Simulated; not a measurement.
# Current across vacuum gaps: Be(0001) / 3.5 Å vacuum / Be(0001) and others

The current across several gaps between the same faces, first Be(0001) / 3.5 Å vacuum / Be(0001).

Program: an electronic-structure code. Level of theory: plane-wave DFT, r2SCAN, PAW files; density and current solved under bias between two reservoirs (Landauer), atoms on ideal sites. Results are calculated unless marked as measured.

**1. The structure**

The cell holds 28 atoms: 28 Be. Its edges and angles: a = 2.287 Å, b = 2.287 Å, c = 64.083 Å, α = 90.0°, β = 90.0°, γ = 120.0°. It derives from Be. Regions: left lead, 14 atoms (14 Be); right lead, 14 atoms (14 Be). Vacuum lies along c.

**2. The sweep at 3.5 Å**

The density is solved on a 10×10 mesh with one point along the slab's normal, since vacuum closes the cell; the transmission takes a finer 22×22 mesh, because tunnelling weighs small parts of the zone. The current is taken at 300 K, and the energy step of 0.036 eV resolves that Fermi function; the density is filled with the wider smearing of 0.1 eV, which the coarser mesh needs. The outer part of each lead acts as a reservoir.

File input.yaml:

```yaml
crystal:
  lattice:
    - [2.2866, 0.0, 0.0]
    - [-1.1433, 1.9802536883, 0.0]
    - [0.0, 0.0, 64.0829]
  atoms:
    - { symbol: Be, position: [0.3333333333, 0.6666666667, 0.1092335085] }
    - { symbol: Be, position: [0.6666666667, 0.3333333333, 0.137191825] }
    - { symbol: Be, position: [0.3333333333, 0.6666666667, 0.1651501415] }
    - { symbol: Be, position: [0.6666666667, 0.3333333333, 0.193108458] }
    - { symbol: Be, position: [0.3333333333, 0.6666666667, 0.2210667744] }
    - { symbol: Be, position: [0.6666666667, 0.3333333333, 0.2490250909] }
    - { symbol: Be, position: [0.3333333333, 0.6666666667, 0.2769834074] }
    - { symbol: Be, position: [0.6666666667, 0.3333333333, 0.3049417239] }
    - { symbol: Be, position: [0.3333333333, 0.6666666667, 0.3329000404] }
    - { symbol: Be, position: [0.6666666667, 0.3333333333, 0.3608583569] }
    - { symbol: Be, position: [0.3333333333, 0.6666666667, 0.3888166734] }
    - { symbol: Be, position: [0.6666666667, 0.3333333333, 0.4167749899] }
    - { symbol: Be, position: [0.3333333333, 0.6666666667, 0.4447333064] }
    - { symbol: Be, position: [0.6666666667, 0.3333333333, 0.4726916229] }
    - { symbol: Be, position: [0.6666666667, 0.3333333333, 0.5273083771] }
    - { symbol: Be, position: [0.3333333333, 0.6666666667, 0.5552666936] }
    - { symbol: Be, position: [0.6666666667, 0.3333333333, 0.5832250101] }
    - { symbol: Be, position: [0.3333333333, 0.6666666667, 0.6111833266] }
    - { symbol: Be, position: [0.6666666667, 0.3333333333, 0.6391416431] }
    - { symbol: Be, position: [0.3333333333, 0.6666666667, 0.6670999596] }
    - { symbol: Be, position: [0.6666666667, 0.3333333333, 0.6950582761] }
    - { symbol: Be, position: [0.3333333333, 0.6666666667, 0.7230165926] }
    - { symbol: Be, position: [0.6666666667, 0.3333333333, 0.7509749091] }
    - { symbol: Be, position: [0.3333333333, 0.6666666667, 0.7789332256] }
    - { symbol: Be, position: [0.6666666667, 0.3333333333, 0.806891542] }
    - { symbol: Be, position: [0.3333333333, 0.6666666667, 0.8348498585] }
    - { symbol: Be, position: [0.6666666667, 0.3333333333, 0.862808175] }
    - { symbol: Be, position: [0.3333333333, 0.6666666667, 0.8907664915] }
kpoints:
  mp_grid: { grid: [10, 10, 1] }
hamiltonian:
  xc: r2scan
scf:
  occupations: { method: fermi_dirac, width: 0.1 }
  max_iter: 80
output:
  current_voltage:
    leads: [[6, 8], [20, 22]]
    bias: [0.25, 0.5, 1.0]
    kmesh: [22, 22]
    de: 0.036
    electrode_ends: [13, 14]
  write_potential: true
  write_density: true
  volumetric_format: npy
  elf: true
```

On the command line:

```
dft run input.yaml --threads 8 --pin off --max-ram 14336MiB --backend cpu --events-out ev --progress --plain --runs-dir out
```

Numbers of over 12 decimals in the logs are rounded to 6 here.

Log:

```text
Engine: dft, x86_64-unknown-linux-gnu
Pseudopotentials: kind: paw
Pseudopotential: Be, paw, valence charge 2, recommended cutoff 500 eV (meta_gga), Be.paw
Functional definition: r2SCAN
  parameter k0 = 0.174
  parameter k1 = 0.065
  parameter a1 = 4.9479
  exchange = r2scan_x(k0 = k0, k1 = k1, a1 = a1)
  correlation = r2scan_c
Crystal: 28 atoms, lattice volume = 290.170 Å³
Basis set: ecut = 500 eV, 7223 PW (Γ), exchange–correlation on 72×72×1920 points (64 copies of the dense FFT grid, shifted against one another)
Bands: 56, of which v1, the nominal top of the filled ones, is band 28 counted from 1 (27 counted from 0)
Symmetry: 12 space group operations
Space group: P-6m2 (ITA 187), of the structure as read, at distance tolerance 6.6e-5 Å
k-points: 14 of 100 (time reversal used)
Non-local potential: Be, projectors of the file, l = 0: 2, l = 1: 2, l = 2: 1
PAW form: soft (Blöchl's): semilocal exchange-correlation on the pseudo side does not see the compensation charge
PAW frozen core: Be, regenerated for the run's functional (the file was generated under x = pbe(κ = 0.804, μ = 0.219515), c = pbe(β = 0.066725))
PAW one-centre angular grid: Be, 302 points (default); XC on 255 of its mesh's 2635 points in the sphere
Initial density: superposition of atomic densities (neutral atoms: chi_scale 0, normalization atom), corrected by the library's trained network
Initial wavefunctions: pseudopotential atomic-orbital guess
Functional: x = r2scan, c = r2scan; τ floored in thin density (d = 2e-4 eV/Å³)
SCF iter   1: F=—  HF=-2611.036346 eV  |F-HF|=—  |Δ(HF+E_count)|=         —  Δρ=4.46e-3  dr2=4.80e0  dr2_τ=7.33e-1  ethr=1.77e-3  ⟨swp⟩=9.7  Hψ=5698  notcnv=0  defer=144
preconditioner: auto → LDOS  [metal: Δε(μ)=0.043 eV  Ē_g=9.971 eV  σ=0.100 eV  W_gap=0.11  n_scr=42 (ndim 8)  ℏωp=16.3 eV  f_vac=0.156  D(μ)=4.58/eV (n_scr^D=34)  β→1.0]
SCF iter   2: F=—  HF=-2611.131539 eV  |F-HF|=—  |Δ(HF+E_count)|=   9.52e-2  Δρ=1.37e-3  dr2=2.50e-1  dr2_τ=7.99e-4  ethr=1.77e-3  ⟨swp⟩=2.8  Hψ=1146  notcnv=0  defer=188
SCF iter   3: F=—  HF=-2611.134860 eV  |F-HF|=—  |Δ(HF+E_count)|=   3.32e-3  Δρ=4.35e-4  dr2=4.63e-3  dr2_τ=1.01e-5  ethr=4.46e-4  ⟨swp⟩=1.2  Hψ=611  notcnv=0  defer=188
SCF iter   4: F=—  HF=-2611.135473 eV  |F-HF|=—  |Δ(HF+E_count)|=   6.13e-4  Δρ=8.98e-5  dr2=3.82e-4  dr2_τ=4.69e-7  ethr=8.27e-6  ⟨swp⟩=2.5  Hψ=1033  notcnv=0  defer=188
SCF iter   5: F=—  HF=-2611.135470 eV  |F-HF|=—  |Δ(HF+E_count)|=   2.91e-6  Δρ=2.09e-5  dr2=2.96e-5  dr2_τ=2.39e-8  ethr=6.82e-7  ⟨swp⟩=1.9  Hψ=858  notcnv=0  defer=188
SCF iter   6: F=—  HF=-2611.135468 eV  |F-HF|=—  |Δ(HF+E_count)|=   1.64e-6  Δρ=5.61e-6  dr2=9.39e-7  dr2_τ=3.12e-9  ethr=5.29e-8  ⟨swp⟩=1.7  Hψ=901  notcnv=0  defer=188
SCF iter   7: F=—  HF=-2611.135468 eV  |F-HF|=—  |Δ(HF+E_count)|=   1.09e-7  Δρ=1.89e-6  dr2=1.38e-7  dr2_τ=1.81e-10  ethr=1.79e-10  ⟨swp⟩=21.9  Hψ=5252  notcnv=0
SCF iter   8: F=-2611.135468 eV  HF=-2611.135468 eV  |F-HF|=5.89e-9  |Δ(HF+E_count)|=   4.82e-9  Δρ=6.07e-7  dr2=7.64e-9  dr2_τ=2.08e-11  ethr=1.79e-10  ⟨swp⟩=3.1  Hψ=1350  notcnv=0
SCF 1 converged in 8 iterations: F = -2611.135468 eV  dr2 = 7.64e-9
  greatest PAW one-centre occupation: 0.370 electrons in one spin orbital (limit 2), on the Be atom at site 26 (counted from 0), in its partial waves of l = 0
bias +0 V, iteration  1: dr2 4.77e-2 eV, mean Fermi level 4.9271 eV
bias +0 V, iteration  2: dr2 7.03e-4 eV, mean Fermi level 4.9319 eV
bias +0 V, iteration  3: dr2 5.37e-5 eV, mean Fermi level 4.9312 eV
bias +0 V, iteration  4: dr2 8.28e-7 eV, mean Fermi level 4.9314 eV
bias +0 V, iteration  5: dr2 5.32e-8 eV, mean Fermi level 4.9314 eV
bias +0.25 V, iteration  1: dr2 8.21e0 eV, mean Fermi level 4.9257 eV
bias +0.25 V, iteration  2: dr2 8.48e-1 eV, mean Fermi level 4.9239 eV
bias +0.25 V, iteration  3: dr2 2.12e-2 eV, mean Fermi level 4.9272 eV
bias +0.25 V, iteration  4: dr2 1.30e-3 eV, mean Fermi level 4.9268 eV
bias +0.25 V, iteration  5: dr2 2.12e-5 eV, mean Fermi level 4.9268 eV
bias +0.25 V, iteration  6: dr2 1.46e-6 eV, mean Fermi level 4.9268 eV
bias +0.25 V, iteration  7: dr2 2.28e-7 eV, mean Fermi level 4.9268 eV
bias +0.25 V, iteration  8: dr2 2.56e-8 eV, mean Fermi level 4.9268 eV
bias +0.5 V, iteration  1: dr2 9.89e0 eV, mean Fermi level 4.9149 eV
bias +0.5 V, iteration  2: dr2 3.20e-1 eV, mean Fermi level 4.9172 eV
bias +0.5 V, iteration  3: dr2 6.76e-2 eV, mean Fermi level 4.9179 eV
bias +0.5 V, iteration  4: dr2 2.61e-4 eV, mean Fermi level 4.9187 eV
bias +0.5 V, iteration  5: dr2 9.48e-6 eV, mean Fermi level 4.9188 eV
bias +0.5 V, iteration  6: dr2 1.23e-6 eV, mean Fermi level 4.9188 eV
bias +0.5 V, iteration  7: dr2 8.36e-8 eV, mean Fermi level 4.9188 eV
bias +1 V, iteration  1: dr2 3.88e1 eV, mean Fermi level 4.9013 eV
bias +1 V, iteration  2: dr2 7.95e-1 eV, mean Fermi level 4.9189 eV
bias +1 V, iteration  3: dr2 2.41e-1 eV, mean Fermi level 4.9102 eV
bias +1 V, iteration  4: dr2 8.80e-2 eV, mean Fermi level 4.9031 eV
bias +1 V, iteration  5: dr2 9.63e-4 eV, mean Fermi level 4.9044 eV
bias +1 V, iteration  6: dr2 7.19e-4 eV, mean Fermi level 4.9045 eV
bias +1 V, iteration  7: dr2 9.23e-5 eV, mean Fermi level 4.9044 eV
bias +1 V, iteration  8: dr2 1.01e-5 eV, mean Fermi level 4.9044 eV
bias +1 V, iteration  9: dr2 1.11e-6 eV, mean Fermi level 4.9044 eV
bias +1 V, iteration 10: dr2 5.77e-7 eV, mean Fermi level 4.9044 eV
bias +1 V, iteration 11: dr2 1.11e-7 eV, mean Fermi level 4.9044 eV
bias +1 V, iteration 12: dr2 1.47e-8 eV, mean Fermi level 4.9044 eV
transmission: 160 of 1560 steps passed
transmission: 326 of 1560 steps passed
[...]
transmission: 1560 of 1560 steps passed
WARN: The output density's exchange-correlation potential varies sharply where the density is thin. Do not read a vacuum level from v_tot or v_xc, or from such a field of the output density. On a cell that repeats whose density bears no net charge and no dipole along the vacuum's axis use v_es (v_loc + v_h of the components); under efield.dipole_correction with no amplitude use v_es + v_field, which holds any externa [...]
SCF converged after 8 iterations
Free energy (F): -2611.135468 eV
Harris-Foulkes:  -2611.135468 eV  (|F-HF|=5.89e-9)
Internal energy: -2610.966510 eV  (E = F + TS)
E sigma→0 (E₀):  -2611.050989 eV
Entropy (-TS):   -0.168958 eV (-6.034 meV/atom)
Fermi energy:    4.931836 eV
--- Per-component energies (eV) ---
  E_band       = -1.476941
  E_kinetic    = 566.682773
  E_local      = -21268.363316  (includes V_loc(G=0)·N_el)
  E_nonlocal   = 117.649605
  E_hartree    = 10604.767986
  E_xc         = -523.910793
  E_vxc        = -614.792235  (∫ρ·V_xc dr)
  E_paw        = -1704.813374  (= ΣΔE_a)
  E_vpaw       = -36.514807  (= ΣTr[D̂ρ^β])
  E_aug_tail   = -0.000010  (compensation charges beyond the density's cutoff)
  E_vtau       = 24.330425  (kinetic-family band-sum trace: ∫τ·v_τ [+ j·A + Jᵃ·Aᵃ] dr)
  E_ewald      = 9597.357377
  E_core_change = -0.336757  (= ΣΔE_core)
  E_smearing   = -0.168958  (= −TS)
  E_closure    = 0.000000  (closes the sum)
  Σ components = -2611.135468   (vs F -2611.135468, Δ=0.00e0)
--- Band table (eV; the first three rows and the last of 14) ---
  k-point 0: bands = [... 24 lower, 0.0366, 0.0991, 1.1019, 2.1087, 2.1089, 3.0202, 6.5326, 6.5933, ... 24 higher]
  k-point 1: bands = [... 24 lower, 0.4047, 0.4711, 1.4793, 2.4616, 2.4620, 3.3307, 6.6546, 6.7196, ... 24 higher]
  k-point 2: bands = [... 24 lower, 1.4885, 1.5684, 2.5990, 3.4956, 3.4972, 4.2263, 6.9345, 7.0177, ... 24 higher]
  k-point 13: bands = [... 24 lower, 4.7024, 4.7058, 4.7284, 4.7299, 4.8856, 4.8901, 5.0066, 5.0535, ... 24 higher]
--- Current–voltage curve ---
  leads      : [6, 8] from 7.00 to 30.29 and [20, 22] from 33.79 to 57.08 Å, reservoirs outside 21.82 and 42.26
  electrodes : end at 30.29 and 33.79 Å
  density    : 77 bands, filled at a thermal energy of 1.000e-1 eV; current at 300 K
  bias (V)   current (A)   every other point   every other energy   edges, levels   drop (V)   electrons moved   misfit (meV)   iterations
        +0      0.0000e0            0.0000e0             0.0000e0        0.0000e0     +0.000            0.00e0           70.8   5
     +0.25     5.2890e-7           4.3894e-7            5.2906e-7      3.2918e-13     +0.192           6.44e-4           84.6   8
      +0.5     8.3971e-7           8.5070e-7            8.3968e-7      1.6339e-11     +0.427           2.00e-3           93.8   7
        +1     1.3435e-6           1.5209e-6            1.3435e-6      6.0916e-12     +0.872           6.03e-3          113.3   12
  At 0 V the conductance is 2.4035e-6 S, 5.3080e13 S/m².
```

Wall time 49 s (8 threads of Intel Xeon 6975P-C (Granite Rapids), shared host); peak memory 2.4 GiB.

Numbers from this step:

- free energy: -2611.1355 eV
- energy at zero smearing: -2611.0510 eV
- Fermi energy: 4.932 eV
- conductance at 0 V: 5.31e13 S/m²
- conductance at 0 V per cell: 0.03102 G₀
- current at 0.25 V: 5.29e-7 A
- voltage drop at 0.25 V: 0.1917 V
- current at 0.5 V: 8.40e-7 A
- voltage drop at 0.5 V: 0.4267 V
- current at 1 V: 1.34e-6 A
- voltage drop at 1 V: 0.8719 V
- cell area: 4.528 Å²
- I/V at the lowest positive bias, per cell: 0.02730 G₀

Cell area 4.528 Å². Current through one cell, I against bias:

```tsv
bias (V)	current through one cell, I (μA)
0.000	0
0.250	0.529
0.500	0.840
1.000	1.34
```

Curves for up to five of the biases; the window between the two Fermi levels is ±V/2. Table of transmission per spin, zone mean by energy, zero at the mean Fermi level; read off at these points:

```tsv
energy (eV)	0 V	0.25 V	0.5 V	1 V
-0.792	-	-	-	0.0252
-0.720	-	-	-	0.0259
-0.648	-	-	-	0.0270
-0.612	-	-	-	0.0284
-0.540	-	-	0.0305	0.0352
-0.468	-	-	0.0313	0.0250
-0.396	-	0.0346	0.0350	0.0215
-0.360	-	0.0352	0.0385	0.0217
-0.288	0.0390	0.0397	0.0281	0.0212
-0.216	0.0447	0.0526	0.0248	0.0195
-0.144	0.0566	0.0317	0.0254	0.0147
-0.108	0.0332	0.0275	0.0252	0.0144
-0.036	0.0335	0.0282	0.0251	0.0145
0.000	0.0296	0.0282	0.0170	0.0143
0.036	0.0299	0.0275	0.0174	0.0138
0.108	0.0299	0.0224	0.0180	0.0138
0.144	0.0307	0.0198	0.0184	0.0137
0.216	0.0218	0.0210	0.0185	0.0202
0.288	0.0236	0.0223	0.0194	0.0166
0.360	-	0.0235	0.0188	0.0177
0.396	-	0.0252	0.0186	0.0162
0.468	-	-	0.0245	0.00794
0.540	-	-	0.0130	0.00827
0.612	-	-	-	0.0112
0.648	-	-	-	0.0108
0.720	-	-	-	0.00914
0.792	-	-	-	0.00934
```

Table of open channels of the leads at 0 V, zone mean by energy, zero at the Fermi level:

```tsv
energy (eV)	channels left	channels right
-0.288	0.248	0.248
-0.252	0.223	0.223
-0.216	0.223	0.223
-0.180	0.223	0.223
-0.144	0.223	0.223
-0.108	0.198	0.198
-0.072	0.198	0.198
-0.036	0.198	0.198
0.000	0.186	0.186
0.036	0.186	0.186
0.072	0.186	0.186
0.108	0.161	0.161
0.144	0.161	0.161
0.180	0.161	0.161
0.216	0.136	0.136
0.252	0.136	0.136
0.288	0.136	0.136
```

Hartree potential energy less that at 0 V, planar mean against z:

```tsv
z (Å)	0.25 V (eV)	0.5 V (eV)	1 V (eV)
0.0	-0.00437	-0.0104	-0.0179
2.5	0.0523	0.103	0.207
5.0	0.107	0.212	0.423
7.5	0.121	0.239	0.475
10.0	0.121	0.238	0.474
12.5	0.118	0.234	0.467
15.0	0.113	0.227	0.453
17.5	0.108	0.222	0.445
20.0	0.100	0.213	0.430
22.5	0.0946	0.209	0.430
25.0	0.0956	0.214	0.444
27.5	0.0858	0.207	0.433
30.0	0.0809	0.205	0.429
32.5	0.00385	0.0189	-0.0156
35.0	-0.0564	-0.132	-0.282
37.5	-0.0813	-0.196	-0.402
40.0	-0.0917	-0.211	-0.436
42.5	-0.0980	-0.217	-0.440
45.0	-0.109	-0.231	-0.464
47.5	-0.114	-0.237	-0.479
50.0	-0.123	-0.251	-0.505
52.5	-0.128	-0.259	-0.519
55.0	-0.128	-0.261	-0.522
57.5	-0.130	-0.261	-0.518
60.0	-0.0960	-0.194	-0.382
62.5	-0.0401	-0.0819	-0.160
```

Electrostatic potential energy in the ca plane at fractional y = 0.333, with atoms of Be within 0.2 Å of it. With pseudopotentials it is smooth inside the atoms' cores, unlike the true potential.

Values in eV, 5 rows by 16 columns, each cell a mean:
```
  2  -3 -20   2   3 -14  -9   3   1 -22   2   4   9  10  10  10
  5  -7 -29   3   4 -23 -16   5  -1 -32   0   6   9  10  10  10
  2  -2 -18   2   2 -13  -7   2   1 -19   2   3   9  10  10  10
 -4   3   1   0  -2   2   3  -4   2   1   2  -3   8  10  10  10
 -4   3   1   0  -2   2   3  -3   2   1   2  -2   8  10  10  10
```
Columns run along c (16.0 Å, from fractional 0.72 to 0.97 of the cell; values clipped at the 3rd and 97th percentile), rows up along a (2.3 Å). Atoms in or near the plane, at fractional coordinates: Be at (0.75, 0.67), Be at (0.81, 0.67), Be at (0.86, 0.67).

Valence density in the ca plane at fractional y = 0.333, with atoms of Be within 0.2 Å of it. It is the smooth field of the valence electrons, not physical close to the nuclei.

Ten even steps from '0' (0.00 e/Å³) to '9' (0.28 e/Å³), each cell a mean:
```
99999878999999987899999987789998631000000000
99999647999999854799999985489999631000000000
99999526999999842799999984379999631000000000
99999657999999865899999986589999631000000000
99999888999999988899999988899998631000000000
88888888888888889888888889988888631000000000
88888888888888889888888889988888631000000000
88888888888888889888888889988898631000000000
```
Columns run along c (16.0 Å, from fractional 0.72 to 0.97 of the cell), rows up along a (2.3 Å). Atoms in or near the plane, at fractional coordinates: Be at (0.75, 0.67), Be at (0.81, 0.67), Be at (0.86, 0.67).

ELF in the ca plane at fractional y = 0.333, with atoms of Be within 0.2 Å of it. It is the smooth field of the valence electrons, not physical close to the nuclei.

Ten even steps from '0' (0.00) to '9' (0.83), each cell a mean:
```
77776213677777521477777752147789986410000000
88885001688887400268888730027899986420000000
99884001589987300168998720027899987420000000
88885001688887400268888730037899986420000000
66776435776677643577667753357778886310000000
44567666764456766676445666676556775310000000
43467777763346777775335677776545665310000000
54567656765457765676546766666656775310000000
```
Columns run along c (16.0 Å, from fractional 0.72 to 0.97 of the cell), rows up along a (2.3 Å). Atoms in or near the plane, at fractional coordinates: Be at (0.75, 0.67), Be at (0.81, 0.67), Be at (0.86, 0.67).

I/V at 0.25 V is 0.02730 G0 per cell.

By hand: at 1 V the transmission averages 0.0172 per spin between −V/2 and V/2, so I ≈ G0 T V = 7.748×10⁻⁵ S × 0.0172 × 1 V = 1.3e-6 A, against 1.3e-6 A from the program's sum.

(Continued in part 2 of 2.)

[Logs are printed without paths, hosts, clocks, repeated set-up lines and the standing remarks that a program may print on its own settings, such as how far it seeks lower states.]

[Hosts, paths, dates, database ids (printed as entryN), source tags and the programs' standing remarks are cut or masked in the printed files.]
